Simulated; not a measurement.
# Gap series from Li(100) / 3.5 Å vacuum / Li(100), part 2 of 2

Wanted: the decay constant and apparent barrier from a series of gaps about Li(100) / 3.5 Å vacuum / Li(100).

unnamed code; plane-wave DFT, PBE, PAW files; density and current solved under bias between two reservoirs (Landauer), atoms on ideal sites.

So far, voltage drop at 0.25 V (V): step 2 (gap of 3.5 Å) 0.153; step 3 (another cell, gap width 4.5 A, plane to plane) 0.202.

### Step 4. The sweep at 5.5 Å, gap width 5.5 A, plane to plane

The electrodes are moved to 5.5 Å; the physical settings stay.

T

The cell differs from the one that the last finished run ended in (c 64.130 → 65.130 Å).

The input, input.yaml:

```yaml
crystal:
  lattice:
    - [3.51, 0.0, 0.0]
    - [0.0, 3.51, 0.0]
    - [0.0, 0.0, 65.13]
  atoms:
    - { symbol: Li, position: [0.0, 0.0, 0.107477353] }
    - { symbol: Li, position: [0.5, 0.5, 0.1344234608] }
    - { symbol: Li, position: [0.0, 0.0, 0.1613695686] }
    - { symbol: Li, position: [0.5, 0.5, 0.1883156763] }
    - { symbol: Li, position: [0.0, 0.0, 0.2152617841] }
    - { symbol: Li, position: [0.5, 0.5, 0.2422078919] }
    - { symbol: Li, position: [0.0, 0.0, 0.2691539997] }
    - { symbol: Li, position: [0.5, 0.5, 0.2961001075] }
    - { symbol: Li, position: [0.0, 0.0, 0.3230462153] }
    - { symbol: Li, position: [0.5, 0.5, 0.349992323] }
    - { symbol: Li, position: [0.0, 0.0, 0.3769384308] }
    - { symbol: Li, position: [0.5, 0.5, 0.4038845386] }
    - { symbol: Li, position: [0.0, 0.0, 0.4308306464] }
    - { symbol: Li, position: [0.5, 0.5, 0.4577767542] }
    - { symbol: Li, position: [0.5, 0.5, 0.5422232458] }
    - { symbol: Li, position: [0.0, 0.0, 0.5691693536] }
    - { symbol: Li, position: [0.5, 0.5, 0.5961154614] }
    - { symbol: Li, position: [0.0, 0.0, 0.6230615692] }
    - { symbol: Li, position: [0.5, 0.5, 0.650007677] }
    - { symbol: Li, position: [0.0, 0.0, 0.6769537847] }
    - { symbol: Li, position: [0.5, 0.5, 0.7038998925] }
    - { symbol: Li, position: [0.0, 0.0, 0.7308460003] }
    - { symbol: Li, position: [0.5, 0.5, 0.7577921081] }
    - { symbol: Li, position: [0.0, 0.0, 0.7847382159] }
    - { symbol: Li, position: [0.5, 0.5, 0.8116843237] }
    - { symbol: Li, position: [0.0, 0.0, 0.8386304314] }
    - { symbol: Li, position: [0.5, 0.5, 0.8655765392] }
    - { symbol: Li, position: [0.0, 0.0, 0.892522647] }
kpoints:
  mp_grid: { grid: [6, 6, 1] }
hamiltonian:
  xc: pbe
scf:
  occupations: { method: fermi_dirac, width: 0.1 }
  max_iter: 80
output:
  current_voltage:
    leads: [[6, 8], [20, 22]]
    bias: [0.25, 0.5, 1.0]
    kmesh: [12, 12]
    de: 0.036
    electrode_ends: [13, 14]
  write_potential: true
  write_density: true
  volumetric_format: npy
```

Command:

```sh
dft run input.yaml --threads 8 --pin off --max-ram 14336MiB --backend cpu --events-out ev --progress --plain --runs-dir out
```

Numbers of over 12 decimals in the logs are rounded to 6 here.

Log:

```text
[...]
Crystal: 28 atoms, lattice volume = 802.408 Å³
Basis set: ecut = 420 eV, 15621 PW (Γ)
Bands: 70, of which v1, the nominal top of the filled ones, is band 42 counted from 1 (41 counted from 0)
Symmetry: 16 space group operations
[...]
k-points: 10 of 36
[...]
k-point 9: bands = [... 38 lower, 0.6736, 0.6736, 1.0336, 1.0336, 1.0378, 1.0378, 1.4953, 1.4953, ... 24 higher]
--- Current–voltage curve ---
[...]
electrodes : end at 29.82 and 35.31 Å
  density    : 124 bands, filled at a thermal energy of 1.000e-1 eV; current at 300 K
[...]
+0.5     5.8529e-6           5.7814e-6            5.8532e-6      1.8334e-10     +0.464           1.11e-2           21.5   4
[...]
At 0 V the conductance is 1.1599e-5 S, 9.4149e13 S/m².
[key lines of the parts left out:]
SCF converged after 7 iterations
Free energy (F): -5730.076830 eV
Fermi energy:    -0.073060 eV
```

Run time: 4.4 min. Hardware: 8 threads of Arm Neoverse V1, shared host; peak memory 4.7 GiB; 28 min of CPU time.

Numbers from this step:

| Property | Result |
| --- | --- |
| free energy | -5730.0768 eV |
| energy at zero smearing | -5729.8465 eV |
| Fermi energy | -0.07306 eV |
| conductance at 0 V | 9.41e13 S/m² |
| conductance at 0 V per cell | 0.1497 G₀ |
| current at 0.25 V | 2.91e-6 A |
| voltage drop at 0.25 V | 0.2323 V |
| current at 0.5 V | 5.85e-6 A |
| voltage drop at 0.5 V | 0.4642 V |
| current at 1 V | 1.15e-5 A |
| voltage drop at 1 V | 0.9243 V |
| I/V at the lowest positive bias, per cell | 0.1501 G₀ |

Cell area 12.320 Å². Current through one cell, I against bias:

```tsv
bias (V)	current through one cell, I (μA)
0.000	0
0.250	2.91
0.500	5.85
1.000	11.5
```

I/V at 0.25 V is 0.1501 G0 per cell, against 0.3690 at 4.5 Å.

### Step 5. The sweep at 6.5 Å, gap width 6.5 A, plane to plane

The electrodes are moved to 6.5 Å; the physical settings stay.

a

The cell differs from the one that the last finished run ended in (c 65.130 → 66.130 Å).

The input, input.yaml:

```yaml
crystal:
  lattice:
    - [3.51, 0.0, 0.0]
    - [0.0, 3.51, 0.0]
    - [0.0, 0.0, 66.13]
  atoms:
    - { symbol: Li, position: [0.0, 0.0, 0.1058521095] }
    - { symbol: Li, position: [0.5, 0.5, 0.1323907455] }
    - { symbol: Li, position: [0.0, 0.0, 0.1589293815] }
    - { symbol: Li, position: [0.5, 0.5, 0.1854680175] }
    - { symbol: Li, position: [0.0, 0.0, 0.2120066536] }
    - { symbol: Li, position: [0.5, 0.5, 0.2385452896] }
    - { symbol: Li, position: [0.0, 0.0, 0.2650839256] }
    - { symbol: Li, position: [0.5, 0.5, 0.2916225616] }
    - { symbol: Li, position: [0.0, 0.0, 0.3181611976] }
    - { symbol: Li, position: [0.5, 0.5, 0.3446998337] }
    - { symbol: Li, position: [0.0, 0.0, 0.3712384697] }
    - { symbol: Li, position: [0.5, 0.5, 0.3977771057] }
    - { symbol: Li, position: [0.0, 0.0, 0.4243157417] }
    - { symbol: Li, position: [0.5, 0.5, 0.4508543777] }
    - { symbol: Li, position: [0.5, 0.5, 0.5491456223] }
    - { symbol: Li, position: [0.0, 0.0, 0.5756842583] }
    - { symbol: Li, position: [0.5, 0.5, 0.6022228943] }
    - { symbol: Li, position: [0.0, 0.0, 0.6287615303] }
    - { symbol: Li, position: [0.5, 0.5, 0.6553001663] }
    - { symbol: Li, position: [0.0, 0.0, 0.6818388024] }
    - { symbol: Li, position: [0.5, 0.5, 0.7083774384] }
    - { symbol: Li, position: [0.0, 0.0, 0.7349160744] }
    - { symbol: Li, position: [0.5, 0.5, 0.7614547104] }
    - { symbol: Li, position: [0.0, 0.0, 0.7879933464] }
    - { symbol: Li, position: [0.5, 0.5, 0.8145319825] }
    - { symbol: Li, position: [0.0, 0.0, 0.8410706185] }
    - { symbol: Li, position: [0.5, 0.5, 0.8676092545] }
    - { symbol: Li, position: [0.0, 0.0, 0.8941478905] }
kpoints:
  mp_grid: { grid: [6, 6, 1] }
hamiltonian:
  xc: pbe
scf:
  occupations: { method: fermi_dirac, width: 0.1 }
  max_iter: 80
output:
  current_voltage:
    leads: [[6, 8], [20, 22]]
    bias: [0.25, 0.5, 1.0]
    kmesh: [12, 12]
    de: 0.036
    electrode_ends: [13, 14]
  write_potential: true
  write_density: true
  volumetric_format: npy
```

Log:

```text
[...]
Crystal: 28 atoms, lattice volume = 814.728 Å³
Basis set: ecut = 420 eV, 15865 PW (Γ)
Bands: 70, of which v1, the nominal top of the filled ones, is band 42 counted from 1 (41 counted from 0)
Symmetry: 16 space group operations
[...]
k-points: 10 of 36
[...]
k-point 2: bands = [... 38 lower, -1.1254, -1.1173, -0.6377, -0.6231, -0.1309, -0.1050, 0.3525, 0.3921, ... 24 higher]
  k-point 9: bands = [... 38 lower, 0.6339, 0.6339, 0.9960, 0.9960, 0.9971, 0.9971, 1.4582, 1.4582, ... 24 higher]
--- Current–voltage curve ---
[...]
electrodes : end at 29.81 and 36.32 Å
  density    : 125 bands, filled at a thermal energy of 1.000e-1 eV; current at 300 K
[...]
At 0 V the conductance is 3.0316e-6 S, 2.4607e13 S/m².
[key lines of the parts left out:]
SCF converged after 6 iterations
Free energy (F): -5730.052896 eV
Fermi energy:    -0.111573 eV
```

Run time: 4.5 min. Hardware: 8 threads; peak memory 4.8 GiB.

This step gave:

| Item | Value |
| --- | --- |
| free energy | -5730.0529 eV |
| energy at zero smearing | -5729.8222 eV |
| Fermi energy | -0.1116 eV |
| conductance at 0 V | 2.46e13 S/m² |
| conductance at 0 V per cell | 0.03913 G₀ |
| current at 0.25 V | 7.60e-7 A |
| voltage drop at 0.25 V | 0.2453 V |
| current at 0.5 V | 1.54e-6 A |
| voltage drop at 0.5 V | 0.4906 V |
| current at 1 V | 3.10e-6 A |
| voltage drop at 1 V | 0.9795 V |
| I/V at the lowest positive bias, per cell | 0.03925 G₀ |

Cell area 12.320 Å². Table of current through one cell, I by bias:

```tsv
bias (V)	current through one cell, I (μA)
0.000	0
0.250	0.760
0.500	1.54
1.000	3.10
```

I/V at 0.25 V is 0.03925 G0 per cell, against 0.1501 at 5.5 Å.

By hand for the two widest gaps: β = ln(0.150/0.0393) / (6.5 − 5.5) Å = 1.34 Å⁻¹, and ħ²β²/8m = 0.9525 eV Å² × β² = 1.71 eV.

### Step 6. Cost and result by level

Times are for 8 threads of Arm Neoverse V1, shared host. The series side by side:

```tsv
no.	gap width (A, plane to plane)	I/V at the lowest positive bias, per cell (G₀)	current at 0.25 V (A)	current at 0.5 V (A)	time	memory (GiB)
1	3.5	0.6707	1.30e-5	2.55e-5	4.2 min	4.8
2	4.5	0.3690	7.15e-6	1.42e-5	4.3 min	4.6
3	5.5	0.1501	2.91e-6	5.85e-6	4.4 min	4.7
4	6.5	0.03925	7.60e-7	1.54e-6	4.5 min	4.8
```

The runs together. Table of transmission per spin at 0 V, zone mean by energy, zero at the Fermi level:

```tsv
energy (eV)	3.5	4.5	5.5	6.5
-0.288	0.579	0.294	0.105	0.0241
-0.252	0.585	0.295	0.107	0.0250
-0.216	0.573	0.294	0.110	0.0262
-0.180	0.608	0.314	0.118	0.0285
-0.144	0.579	0.306	0.119	0.0296
-0.108	0.642	0.341	0.132	0.0327
-0.072	0.654	0.349	0.137	0.0346
-0.036	0.665	0.358	0.143	0.0367
0.000	0.669	0.363	0.148	0.0387
0.036	0.694	0.383	0.157	0.0415
0.072	0.665	0.379	0.160	0.0434
0.108	0.726	0.414	0.173	0.0470
0.144	0.724	0.416	0.178	0.0494
0.180	0.746	0.444	0.189	0.0528
0.216	0.719	0.441	0.194	0.0554
0.252	0.762	0.487	0.211	0.0600
0.288	0.763	0.503	0.223	0.0639
```

### Step 7. Results

- I/V at 0.25 V, gap 3.5 Å: 0.6707 G0 per cell
- I/V at 0.25 V, gap 4.5 Å: 0.3690 G0 per cell
- I/V at 0.25 V, gap 5.5 Å: 0.1501 G0 per cell
- I/V at 0.25 V, gap 6.5 Å: 0.03925 G0 per cell
- decay constant β over all gaps: 0.941 Å⁻¹
- decay constant β between the two widest gaps: 1.34 Å⁻¹
- apparent barrier ħ²β²/8m from the widest gaps: 1.71 eV

In words: Between the two widest gaps the current (at 0.25 V) falls by a factor of 3.8 per ångström (β = 1.3 Å⁻¹), an apparent barrier of 1.7 eV. The gaps are counted from plane to plane of nuclei. Over all gaps β is 0.94 Å⁻¹, lower, since the current saturates towards contact (0.67 G0 per cell at 3.5 Å). An apparent barrier under the work function is expected while the two surface potentials overlap. At 1 V the share of the bias that falls between the cuts in the two leads rises from 65 % at 3.5 Å to 97.9 % at 6.5 Å. On every other k-point the current at 4.5 Å differs by up to 1.3 % (at 0.5 V), a sign, though no proof, that the mesh serves.

[Logs are printed without paths, hosts, clocks, repeated set-up lines and the standing remarks that a program may print on its own settings, such as how far it seeks lower states.]

[Hosts, paths, dates, database ids (printed as entryN), source tags and the programs' standing remarks are cut or masked in the printed files.]
